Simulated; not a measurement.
# Scatterers in a linear Al chain

Wanted: T(E), conductance and thermopower of the chain with each of a few defects.

Method: DFT LDA, plane waves, PAW; relaxation of a chain's period, in the first sound run; inputs show where later runs differ.

**1. Starting point**

The cell holds 1 atom: 1 Al. Its edges and angles: a = 7.500 Å, b = 7.500 Å, c = 2.251 Å, α = 90.0°, β = 90.0°, γ = 90.0°. Vacuum lies along a and b. The structure's axis is c.

**2. The relaxed wire**

Band widths follow the bond lengths, so the chain is relaxed first. The atoms and the third cell vector are free; the box across stays fixed as vacuum. Moments are seeded so that a magnetic state can form if it lies lower. A Fermi-Dirac smearing is set since the result may be a metal. The pressure printed is a third of the stress's trace over the whole box, vacuum included; only the stress along the axis is relaxed.

input.yaml

```yaml
crystal:
  lattice:
    - [7.5, 0.0, 0.0]
    - [0.0, 7.5, 0.0]
    - [0.0, 0.0, 2.2506]
  atoms:
    - { symbol: Al, position: [0.5, 0.5, 0.0], spin: 0.5 }
magnetization:
  spin_polarized: true
kpoints:
  mp_grid: { grid: [1, 1, 36] }
scf:
  occupations: { method: fermi_dirac, width: 0.05 }
hamiltonian:
  xc: lda
relax:
  cell: { fix: [a, b, alpha, beta, gamma] }
  max_steps: 60
```

Command:

```sh
dft run input.yaml --threads 4 --pin off --max-ram 8192MiB --backend cpu --events-out ev --progress --plain --runs-dir out
```

Numbers of over 12 decimals in the logs are rounded to 6 here.

What it wrote:

```text
Engine: dft, x86_64-unknown-linux-gnu
Pseudopotentials: kind: paw
Pseudopotential: Al, paw, valence charge 3, recommended cutoff 420 eV (normal), Al.paw
Functional definition: SPW92
  exchange = slater_x
  correlation = pw_c
Crystal: 1 atoms, lattice volume = 126.596 Å³
Basis set: ecut = 420 eV, 2463 PW (Γ)
Bands: 6, of which v1, the nominal top of the filled ones, is band 2 counted from 1 (1 counted from 0)
Symmetry: 16 space group operations
Space group: P4/mmm (ITA 123), of the structure as read, at distance tolerance 5.0e-5 Å
Magnetic group: BNS 123.339 (UNI 999), of the structure as read, at distance tolerance 5.0e-5 Å
k-points: 19 of 36
Non-local potential: Al, projectors of the file, l = 0: 2, l = 1: 2, l = 2: 1
PAW form: soft (Blöchl's): semilocal exchange-correlation on the pseudo side does not see the compensation charge
PAW frozen core: Al, regenerated for the run's functional, and the local potential with it (the file was generated under x = pbe(κ = 0.804, μ = 0.219515), c = pbe(β = 0.066725))
PAW one-centre angular grid: Al, 110 points (default); XC on 64 Gauss nodes
Initial density: superposition of atomic densities (neutral atoms: chi_scale 0, normalization atom)
Starting moments: Σ|m| = 0.5 μB on 1 of 1 site
Initial wavefunctions: pseudopotential atomic-orbital guess
Functional: x = slater, c = lda
SCF iter   1: F=—  HF=-510.851307 eV  |F-HF|=—  |Δ(HF+E_count)|=         —  Δρ=1.12e-2 (↑8.69e-3 ↓1.12e-2)  dr2=7.22e-1  dr2_m=8.68e-3  M=0.243 μB ∫|m|=0.243 μB  β_m=0.30  ethr=3.10e-3  ⟨swp⟩=6.4  Hψ=2672  notcnv=0
preconditioner: auto → none  [insulator: Δε(μ)=0.146 eV  Ē_g=7.823 eV  σ=0.050 eV  W_gap=0.62  n_scr=8 (ndim 8)  ℏωp=5.5 eV  f_vac=0.381  D(μ)=1.19/eV (n_scr^D=8)  ε∞_Penn≈1.5]
SCF iter   2: F=—  HF=-510.658570 eV  |F-HF|=—  |Δ(HF+E_count)|=   1.93e-1  Δρ=6.97e-3 (↑5.18e-3 ↓6.97e-3)  dr2=2.30e-1  dr2_m=5.78e-3  M=0.210 μB ∫|m|=0.210 μB  β_m=0.30  ethr=3.10e-3  ⟨swp⟩=2.4  Hψ=663  notcnv=0  defer=12
SCF iter   3: F=—  HF=-510.579333 eV  |F-HF|=—  |Δ(HF+E_count)|=   7.92e-2  Δρ=2.22e-3 (↑2.22e-3 ↓1.74e-3)  dr2=5.83e-3  dr2_m=3.76e-3  M=0.177 μB ∫|m|=0.177 μB  β_m=0.30  ethr=3.10e-3  ⟨swp⟩=2.2  Hψ=424  notcnv=0  defer=12
SCF iter   4: F=—  HF=-510.582013 eV  |F-HF|=—  |Δ(HF+E_count)|=   2.68e-3  Δρ=1.65e-3 (↑1.31e-3 ↓1.65e-3)  dr2=1.52e-3  dr2_m=2.32e-3  M=0.153 μB ∫|m|=0.153 μB  β_m=0.30  ethr=1.94e-4  ⟨swp⟩=2.3  Hψ=435  notcnv=0  defer=19
SCF iter   5: F=—  HF=-510.584173 eV  |F-HF|=—  |Δ(HF+E_count)|=   2.16e-3  Δρ=1.15e-3 (↑1.15e-3 ↓1.15e-3)  dr2=4.87e-6  dr2_m=1.53e-3  M=0.130 μB ∫|m|=0.131 μB  β_m=0.30  ethr=5.06e-5  ⟨swp⟩=2.1  Hψ=263  notcnv=0  defer=19
SCF iter   6: F=—  HF=-510.586035 eV  |F-HF|=—  |Δ(HF+E_count)|=   1.86e-3  Δρ=9.54e-4 (↑9.49e-4 ↓9.54e-4)  dr2=9.78e-7  dr2_m=1.05e-3  M=0.111 μB ∫|m|=0.111 μB  β_m=0.30  ethr=1.62e-7  ⟨swp⟩=2.1  Hψ=309  notcnv=0  defer=17
SCF iter   7: F=—  HF=-510.587385 eV  |F-HF|=—  |Δ(HF+E_count)|=   1.35e-3  Δρ=7.96e-4 (↑7.95e-4 ↓7.96e-4)  dr2=4.46e-8  dr2_m=7.34e-4  M=0.094 μB ∫|m|=0.094 μB  β_m=0.30  ethr=3.33e-9  ⟨swp⟩=3.2  Hψ=736  notcnv=0
Mixer restart at iter 7: flushing history
spin-set hold released at iteration 7 (site moments contracting): the magnetisation degrees of freedom join the quasi-Newton model from the next iteration; the mixer history was flushed
SCF iter   8: F=—  HF=-510.588380 eV  |F-HF|=—  |Δ(HF+E_count)|=   9.95e-4  Δρ=6.70e-4 (↑6.70e-4 ↓6.69e-4)  dr2=2.09e-8  dr2_m=5.20e-4  M=0.079 μB ∫|m|=0.079 μB  β_m=0.43  ethr=1.49e-9  ⟨swp⟩=5.2  Hψ=575  notcnv=0
SCF iter   9: F=—  HF=-510.590679 eV  |F-HF|=—  |Δ(HF+E_count)|=   2.30e-3  Δρ=2.54e-4 (↑2.54e-4 ↓2.54e-4)  dr2=1.77e-8  dr2_m=7.47e-5  M=0.030 μB ∫|m|=0.031 μB  β_m=0.80  ethr=6.97e-10  ⟨swp⟩=6.6  Hψ=658  notcnv=0
SCF iter  10: F=—  HF=-510.591131 eV  |F-HF|=—  |Δ(HF+E_count)|=   4.53e-4  Δρ=2.34e-5 (↑2.10e-5 ↓2.34e-5)  dr2=1.03e-7  dr2_m=5.63e-7  M=0.002 μB ∫|m|=0.002 μB  β_m=0.88  ethr=5.91e-10  ⟨swp⟩=6.7  Hψ=669  notcnv=0
SCF iter  11: F=—  HF=-510.591135 eV  |F-HF|=—  |Δ(HF+E_count)|=   3.21e-6  Δρ=3.90e-6 (↑3.90e-6 ↓3.30e-6)  dr2=2.80e-8  dr2_m=1.24e-8  M=0.000 μB ∫|m|=0.000 μB  β_m=0.81  ethr=5.91e-10  ⟨swp⟩=1.8  Hψ=715  notcnv=0
SCF iter  12: F=—  HF=-510.591135 eV  |F-HF|=—  |Δ(HF+E_count)|=   5.27e-8  Δρ=8.87e-7 (↑8.36e-7 ↓8.87e-7)  dr2=4.68e-10  dr2_m=8.22e-10  M=0.000 μB ∫|m|=0.000 μB  β_m=0.84  ethr=5.91e-10  ⟨swp⟩=3.7  Hψ=487  notcnv=0
SCF iter  13: F=—  HF=-510.591135 eV  |F-HF|=—  |Δ(HF+E_count)|=   2.98e-9  Δρ=1.83e-7 (↑1.83e-7 ↓1.81e-7)  dr2=2.32e-13  dr2_m=3.83e-11  M=-0.000 μB ∫|m|=0.000 μB  β_m=0.92  ethr=1.56e-11  ⟨swp⟩=3.0  Hψ=443  notcnv=0
SCF iter  14: F=-510.591135 eV  HF=-510.591135 eV  |F-HF|=1.14e-13  |Δ(HF+E_count)|=  2.50e-10  Δρ=6.01e-9 (↑6.01e-9 ↓5.61e-9)  dr2=8.17e-15  dr2_m=3.85e-14  M=-0.000 μB ∫|m|=0.000 μB  ethr=1.00e-12  ⟨swp⟩=2.0  Hψ=381  notcnv=0
WARN: the starting moments were not kept: the SCF closed with an absolute magnetisation of 2.6e-7 μB, where they sum to 0.5 μB in size (1 site). That is at most 0.1 of that sum. Measured as dr2_m measures the in/out step, that magnetisation stands 8.9e-15 eV from none, at or under the dr2_threshold of 1.0e-7 eV: it is no larger than a step whose dr2_m would equal this threshold. The system may hold no moment; this SC [...]
SCF 1 converged in 14 iterations: F = -510.591135 eV  dr2 = 8.17e-15
  greatest PAW one-centre occupation: 0.516 electrons in one spin orbital (limit 2), on the Al atom at site 0 (counted from 0), in its partial waves of l = 0
relax step   1: F+E_penalty+E_count = -510.59113476 eV  Δ(F+E_penalty+E_count) = +0.000e0 eV  max|allowed force component| = 0.000e0 eV/Å  Δτ_max = 0.0000 Å  P = +1.743 GPa  Ω = 126.596 Å³  fix = [a, b, alpha, beta, gamma]  reactions: a +0.206, b +0.206 GPa  (14 SCF iters, dr2 threshold 1.00e-7 eV, accepted)
Crystal: 1 atoms, lattice volume = 131.259 Å³
Basis set: ecut = 420 eV, 2535 PW (Γ)
Initial density: handed on by an earlier stage of this run
Starting moments: Σ|m| = 0.5 μB on 1 of 1 site; this step starts from the density that it was given
Initial wavefunctions: those handed on with the density
iter 1 solved again at ethr=3.64e-4 eV; its pass at ethr=3.10e-3 eV (dr2=1.09e-2 eV) is discarded
SCF iter   1: F=—  HF=-510.688200 eV  |F-HF|=—  |Δ(HF+E_count)|=         —  Δρ=1.15e-3 (↑9.44e-4 ↓1.15e-3)  dr2=1.08e-2  dr2_m=2.20e-5  M=-0.008 μB ∫|m|=0.008 μB  β_m=0.30  ethr=3.64e-4  ⟨swp⟩=1.1  Hψ=2743  notcnv=0
[...]
SCF iter   3: F=—  HF=-510.698208 eV  |F-HF|=—  |Δ(HF+E_count)|=   3.64e-4  Δρ=3.33e-5 (↑3.26e-5 ↓3.33e-5)  dr2=4.09e-6  dr2_m=6.31e-7  M=-0.002 μB ∫|m|=0.002 μB  β_m=0.63  ethr=2.75e-5  ⟨swp⟩=2.2  Hψ=290  notcnv=0
SCF iter   4: F=—  HF=-510.698207 eV  |F-HF|=—  |Δ(HF+E_count)|=   1.38e-6  Δρ=1.65e-5 (↑1.11e-5 ↓1.65e-5)  dr2=4.16e-7  dr2_m=1.41e-7  M=-0.001 μB ∫|m|=0.001 μB  β_m=0.68  ethr=1.36e-7  ⟨swp⟩=2.1  Hψ=294  notcnv=0
iter 5 did not close the SCF: its close was put off for a magnetic moment that had not settled (scf_convergence_deferred on its scf_iter line)
SCF iter   5: F=-510.698208 eV  HF=-510.698207 eV  |F-HF|=1.04e-7  |Δ(HF+E_count)|=   3.01e-7  Δρ=5.47e-6 (↑5.47e-6 ↓5.08e-6)  dr2=4.81e-9  dr2_m=3.29e-8  M=-0.001 μB ∫|m|=0.001 μB  β_m=0.84  ethr=3.33e-9  ⟨swp⟩=4.1  Hψ=526  notcnv=0
iter 6 did not close the SCF: its close was put off for a magnetic moment that had not settled (scf_convergence_deferred on its scf_iter line)
SCF iter   6: F=-510.698208 eV  HF=-510.698208 eV  |F-HF|=3.29e-9  |Δ(HF+E_count)|=   2.22e-7  Δρ=1.52e-6 (↑7.16e-7 ↓1.52e-6)  dr2=1.83e-9  dr2_m=1.26e-9  M=-0.000 μB ∫|m|=0.000 μB  β_m=0.92  ethr=1.60e-10  ⟨swp⟩=1.7  Hψ=696  notcnv=0
iter 7 did not close the SCF: its close was put off for a magnetic moment that had not settled (scf_convergence_deferred on its scf_iter line)
SCF iter   7: F=-510.698208 eV  HF=-510.698208 eV  |F-HF|=5.38e-11  |Δ(HF+E_count)|=   7.64e-9  Δρ=2.02e-7 (↑9.29e-8 ↓2.02e-7)  dr2=4.12e-11  dr2_m=2.20e-11  M=-0.000 μB ∫|m|=0.000 μB  β_m=0.96  ethr=6.11e-11  ⟨swp⟩=1.3  Hψ=645  notcnv=0
SCF iter   8: F=-510.698208 eV  HF=-510.698208 eV  |F-HF|=3.41e-13  |Δ(HF+E_count)|=  1.30e-10  Δρ=1.08e-8 (↑1.08e-8 ↓4.20e-9)  dr2=2.61e-13  dr2_m=3.11e-14  M=-0.000 μB ∫|m|=0.000 μB  ethr=1.37e-12  ⟨swp⟩=1.0  Hψ=638  notcnv=0
the starting moments were not kept: the SCF closed with an absolute magnetisation of 6.7e-7 μB, where they sum to 0.5 μB in size (1 site). That is at most 0.1 of that sum. Measured as dr2_m measures the in/out step, that magnetisation stands 3.0e-14 eV from none, at or under the dr2_threshold of 1.0e-7 eV: it is no larger than a step whose dr2_m would equal this threshold.
SCF 3 converged in 8 iterations: F = -510.698208 eV  dr2 = 2.61e-13
  greatest PAW one-centre occupation: 0.497 electrons in one spin orbital (limit 2), on the Al atom at site 0 (counted from 0), in its partial waves of l = 0
relax step   3: F+E_penalty+E_count = -510.69820765 eV  Δ(F+E_penalty+E_count) = -1.508e-2 eV  max|allowed force component| = 0.000e0 eV/Å  Δτ_max = 0.0000 Å  P = +0.246 GPa  Ω = 133.739 Å³  energy of the carried Pulay correction = -4.975e-4 eV  fix = [a, b, alpha, beta, gamma]  reactions: a +0.202, b +0.202 GPa  (8 SCF iters, dr2 threshold 1.00e-7 eV, accepted)
[...]
relax step   4: F+E_penalty+E_count = -510.69887132 eV  Δ(F+E_penalty+E_count) = -6.637e-4 eV  max|allowed force component| = 0.000e0 eV/Å  Δτ_max = 0.0000 Å  P = +0.137 GPa  Ω = 134.412 Å³  energy of the carried Pulay correction = -5.435e-4 eV  fix = [a, b, alpha, beta, gamma]  reactions: a +0.202, b +0.202 GPa  (7 SCF iters, dr2 threshold 1.00e-7 eV, accepted)
Initial wavefunctions: pseudopotential atomic-orbital guess (no wavefunctions were taken with the density)
iter 1 solved again at ethr=4.09e-7 eV; its pass at ethr=3.10e-3 eV (dr2=1.23e-5 eV) is discarded
SCF iter   1: F=—  HF=-510.699904 eV  |F-HF|=—  |Δ(HF+E_count)|=         —  Δρ=2.40e-5 (↑2.40e-5 ↓2.40e-5)  dr2=2.94e-7  dr2_m=2.12e-13  M=-0.000 μB ∫|m|=0.000 μB  β_m=0.30  ethr=4.09e-7  ⟨swp⟩=3.0  Hψ=3326  notcnv=0
preconditioner: auto → none  [insulator: Δε(μ)=0.170 eV  Ē_g=7.151 eV  σ=0.050 eV  W_gap=0.69  n_scr=8 (ndim 8)  ℏωp=5.5 eV  f_vac=0.475  D(μ)=1.24/eV (n_scr^D=8)  ε∞_Penn≈1.6]
SCF iter   2: F=—  HF=-510.699905 eV  |F-HF|=—  |Δ(HF+E_count)|=   1.78e-6  Δρ=1.68e-5 (↑1.68e-5 ↓1.68e-5)  dr2=1.38e-7  dr2_m=1.24e-13  M=-0.000 μB ∫|m|=0.000 μB  β_m=0.62  ethr=9.80e-9  ⟨swp⟩=1.6  Hψ=252  notcnv=0
SCF iter   3: F=—  HF=-510.699907 eV  |F-HF|=—  |Δ(HF+E_count)|=   1.60e-6  Δρ=8.82e-7 (↑8.82e-7 ↓8.81e-7)  dr2=4.62e-10  dr2_m=2.15e-14  M=-0.000 μB ∫|m|=0.000 μB  β_m=0.65  ethr=4.59e-9  ⟨swp⟩=2.0  Hψ=286  notcnv=0
SCF iter   4: F=-510.699907 eV  HF=-510.699907 eV  |F-HF|=4.04e-12  |Δ(HF+E_count)|=   3.92e-9  Δρ=5.24e-8 (↑5.24e-8 ↓5.02e-8)  dr2=8.56e-12  dr2_m=8.20e-15  M=-0.000 μB ∫|m|=0.000 μB  ethr=1.00e-12  ⟨swp⟩=4.1  Hψ=826  notcnv=0
the starting moments were not kept: the SCF closed with an absolute magnetisation of 4.1e-7 μB, where they sum to 0.5 μB in size (1 site). That is at most 0.1 of that sum. Measured as dr2_m measures the in/out step, that magnetisation stands 1.1e-14 eV from none, at or under the dr2_threshold of 1.0e-11 eV: it is no larger than a step whose dr2_m would equal this threshold.
SCF 5 converged in 4 iterations: F = -510.699907 eV  dr2 = 8.56e-12
relax step   5: F+E_penalty+E_count = -510.69990709 eV  Δ(F+E_penalty+E_count) = -1.036e-3 eV  max|allowed force component| = 0.000e0 eV/Å  Δτ_max = 0.0000 Å  P = +0.147 GPa  Ω = 134.412 Å³  fix = [a, b, alpha, beta, gamma]  reactions: a +0.207, b +0.207 GPa  stress off target by 2.76e-2 GPa on what of the cell is left free  SCF on the basis re-selected at this cell (its energy is not comparable with the rows above)  (4 SCF iters)
basis re-selected at this cell: Δ(F+E_penalty+E_count) = -1.036e-3 eV, ΔP = +0.010 GPa vs the last step (what re-selecting the basis moved, of the pressure what is left beyond the Pulay correction that the steps carried, after the strain that the cell walked since its last selection, with what the two solves' SCF thresholds leave and, on support functions, any second-order correction that the steps lacked; it is no measure of the basis error at this ecutwfc). This SCF's stress stands 2.76e-2 GPa from its target on what of the cell is left free (relax.cell.stress_tol is 5.00e-2 GPa) and its largest allowed force component is 0.00e0 eV/Å (relax.f_tol is 1.00e-2 eV/Å): [rest of the remark cut]
SCF converged after 4 iterations
Magnetization: -0.0000 μB (1.5000 up, 1.5000 down)
Absolute magnetization: 0.0000 μB (∫|ρ↑−ρ↓|, with the PAW one-centre terms)
Spin contamination: 0.0000 ħ² per cell (⟨S²⟩ above its minimum at these occupations)
Per-site moments (μB) at R_I (Å): [(-6.853146806064277e-8, 0.985689)]
Free energy (F): -510.699907 eV
Harris-Foulkes:  -510.699907 eV  (|F-HF|=4.04e-12)
Internal energy: -510.689138 eV  (E = F + TS)
E sigma→0 (E₀):  -510.694523 eV
Entropy (-TS):   -0.010769 eV (-10.769 meV/atom)
Fermi energy:    -2.656019 eV
--- Per-component energies (eV) ---
  E_band       = -17.113427
  E_kinetic    = 19.462765
  E_local      = -75.160213  (includes V_loc(G=0)·N_el)
  E_nonlocal   = 11.880186
  E_hartree    = 28.044537
  E_xc         = -36.270408
  E_vxc        = -25.278657  (∫ρ·V_xc dr)
  E_paw        = -443.371385  (= ΣΔE_a)
  E_vpaw       = -4.106568  (= ΣTr[D̂ρ^β])
  E_aug_tail   = -0.000004  (compensation charges beyond the density's cutoff)
  E_ewald      = -15.330332
  E_core_change = 0.055717  (= ΣΔE_core)
  E_smearing   = -0.010769  (= −TS)
  E_closure    = -0.000000  (closes the sum)
  Σ components = -510.699907   (vs F -510.699907, Δ=0.00e0)
--- Forces (eV/Å), atoms counted from 1 ---
  atom   1  Al     0.00000000     0.00000000     0.00000000
  max |Σ_I F_I| component: 3.16e-30 eV/Å
--- Stress (GPa, compression-positive) ---
        0.206547       0.000000       0.000000
        0.000000       0.206547       0.000000
        0.000000       0.000000       0.027572
  P = ⅓ Tr σ = 0.1469 GPa (1.469 kbar)
--- Relaxed structure (4 steps of the walk, 4 accepted, 1 SCFs on fresh bases) ---
  F+E_penalty+E_count = -510.69990709 eV   max|allowed force component| = 0.000e0 eV/Å   (the final SCF, on the basis selected at the relaxed cell)
  cell:  # Å, volume = 134.4121 Å³
    - [7.5, 0.0, 0.0]
    - [0.0, 7.5, 0.0]
    - [0.0, 0.0, 2.389548]
  atoms:
    - { symbol: Al, position: [0.5, 0.5, 0.0] }
```

The job ended after 2.3 s (4 threads of AMD EPYC 9B14 (Zen 4), shared host; peak memory 0.37 GiB; 7.1 s of CPU time).

The steps of the relaxation:

```tsv
step	energy less that of the first step (eV)	largest force component (eV/Å)	pressure (GPa)	volume (Å³)
1	0.0000	0.0000	1.74	126.60
2	-0.0920	0.0000	0.69	131.26
3	-0.1071	0.0000	0.25	133.74
4	-0.1077	0.0000	0.14	134.41
5*	-0.1088	0.0000	0.15	134.41
```

Relaxation steps marked * repeat the geometry before them on a plane-wave basis chosen anew for their cell, so energy and pressure can jump there.

```tsv
cell as run	before	after	change
c (Å)	2.251	2.390	+6.2 %
```

Final coordinates:

```xyz
1
Lattice="7.5000 0.0000 0.0000 0.0000 7.5000 0.0000 0.0000 0.0000 2.3895" Properties=species:S:1:pos:R:3
Al    3.7500    3.7500    0.0000
```

This step gave:

```
energy at zero smearing    : -510.6945 eV
cell length along the wire : 2.390 Å
```

The cell's length comes to 2.390 Å with no moment.

**3. The perfect wire**

This step: DFT LDA, plane waves, PAW; channels and complex bands of a perfect chain.

At the relaxed period the Bloch states of the perfect chain are found at each energy: those that move forward count the open channels, and those that decay describe how a disturbance dies away inside the wire itself. An energy step of 0.035 eV is under the 0.039 eV that the program asks for its thermal average at 300 K.

input.yaml

```yaml
crystal:
  lattice:
    - [7.5, 0.0, 0.0]
    - [0.0, 7.5, 0.0]
    - [0.0, 0.0, 2.3895479573]
  atoms:
    - { symbol: Al, position: [0.5, 0.5, 0.0] }
kpoints:
  mp_grid: { grid: [1, 1, 34] }
scf:
  occupations: { method: fermi_dirac, width: 0.05 }
hamiltonian:
  xc: lda
output:
  transmission:
    e_range: [-2, 2]
    de: 0.035
    kmesh: [1, 1]
    reduced_basis: true
    leads: [[0, 0]]
```

What it wrote:

```text
[...]
Crystal: 1 atoms, lattice volume = 134.412 Å³
Basis set: ecut = 420 eV, 2615 PW (Γ)
Bands: 6, of which v1, the nominal top of the filled ones, is band 2 counted from 1 (1 counted from 0)
Symmetry: 16 space group operations
[...]
k-points: 18 of 34
[...]
SCF iter   1: F=—  HF=-510.699042 eV  |F-HF|=—  |Δ(HF+E_count)|=         —  Δρ=1.67e-3  dr2=4.85e-3  ethr=1.77e-3  ⟨swp⟩=7.2  Hψ=1228  notcnv=0
[...]
SCF iter   6: F=-510.699922 eV  HF=-510.699922 eV  |F-HF|=2.96e-10  |Δ(HF+E_count)|=   3.42e-9  Δρ=5.68e-7  dr2=4.70e-10  ethr=9.52e-10  ⟨swp⟩=2.8  Hψ=427  notcnv=0
SCF 1 converged in 6 iterations: F = -510.699922 eV  dr2 = 4.70e-10
[...]
transmission: 3 of 18 steps passed
transmission: 6 of 18 steps passed
[...]
transmission: 18 of 18 steps passed
SCF converged after 6 iterations
Free energy (F): -510.699922 eV
[...]
Internal energy: -510.688981 eV  (E = F + TS)
E sigma→0 (E₀):  -510.694451 eV
Entropy (-TS):   -0.010941 eV (-10.941 meV/atom)
Fermi energy:    -2.659730 eV
[...]
--- Band table (eV; the first three rows and the last of 18) ---
[...]
--- Transmission ---
  basis      : 497 plane waves across, 3 finite elements along
  points     : 1, standing for a mesh of 1 x 1
  filling    : by the input's occupations and mesh, since the crystals that have channels conduct as metals do. If one of these is a semiconductor, that mesh has misplaced its level
  energies   : 115 from -2.000000 to 1.990000 eV about the Fermi level, 0.035000 eV apart; the leads are filled to 0.000000 eV, and channels, transmission and decay are at -0.005000 eV
  crystal 0  : Al1, at the sites [0, 0], period 2.3895 Å: whole cells are its period
    offset         : up to 0.0000 Å between an atom of the period and one for which it stands
    filled         : 2.0 meV over the level at which it is neutral
    channels       : 2.000000e0 a spin
    conductance    : 2.7549e14 S/m² at 300 K; may be off by some 0.0 % by where its bands' edges are placed, 0.0 % from the distance to neutral
```

It took 3.9 s on 4 threads; peak memory 0.44 GiB; 12 s of CPU time.

This step gave:

* channels at the energy nearest the Fermi level, one spin: 2
* conductance of the lead as this run defines it: 2.000 G₀
* band gap: 0 eV

The open channels of the lead, one spin by energy, zero at the Fermi level:

```tsv
energy (eV)	open channels of the lead, one spin
-2.00	1
-1.90	1
-1.79	1
-1.69	1
-1.58	1
-1.48	1
-1.37	1
-1.23	0
-1.12	0
-1.02	0
-0.92	0
-0.81	0
-0.70	0
-0.60	0
-0.49	0
-0.39	0
-0.28	2
-0.18	2
-0.07	2
-0.01	2
0.07	2
0.17	2
0.28	2
0.38	2
0.48	2
0.59	2
0.69	2
0.80	2
0.91	3
1.01	3
1.11	3
1.22	3
1.36	3
1.47	3
1.57	3
1.68	3
1.78	3
1.89	3
1.99	3
```

The slowest values at each energy, most degenerate partners merged, listed up to 1.5 1/Å. Im kz of the slowest decaying states against energy, zero at the Fermi level:

```tsv
energy (eV)	decay 1 (Å⁻¹)	decay 2 (Å⁻¹)	decay 3 (Å⁻¹)	decay 4 (Å⁻¹)
-2.0000	0.675	1.13	1.26	1.37
-1.7550	0.622	1.10	1.23	1.35
-1.5100	0.564	1.07	1.21	1.32
-1.2650	0.498	1.04	1.18	1.30
-0.9850	0.0775	0.412	1.00	1.15
-0.7400	0.101	0.316	0.972	1.12
-0.4950	0.113	0.176	0.939	1.09
-0.2500	0.117	0.904	1.06	1.19
-0.0050	0.115	0.868	1.03	1.16
0.2400	0.106	0.830	0.997	1.14
0.4850	0.0890	0.790	0.964	1.11
0.7650	0.0495	0.742	0.925	1.07
1.0100	0.697	0.890	1.04	1.18
1.2550	0.649	0.853	1.01	1.15
1.5000	0.596	0.814	0.980	1.12
1.7450	0.539	0.774	0.946	1.09
```

By hand: the program gives 2.7549 × 10^14 S/m² over the cell's cross-section of 56.25 Å² = 5.625 × 10^-19 m², so one cell conducts 1.550 × 10^-4 S. Divided by G0 = 2e²/h = 7.748 × 10^-5 S this is 2.00 G0, a resistance of 6.45 kΩ.

At the computed energy nearest the Fermi level there are 2 channels a spin, and the thermal average gives 2.00 G₀.

[end of part 1 of 4]

[Logs are printed without paths, hosts, clocks, repeated set-up lines and the standing remarks that a program may print on its own settings, such as how far it seeks lower states.]

[Hosts, paths, dates, database ids (printed as entryN), source tags and the programs' standing remarks are cut or masked in the printed files.]
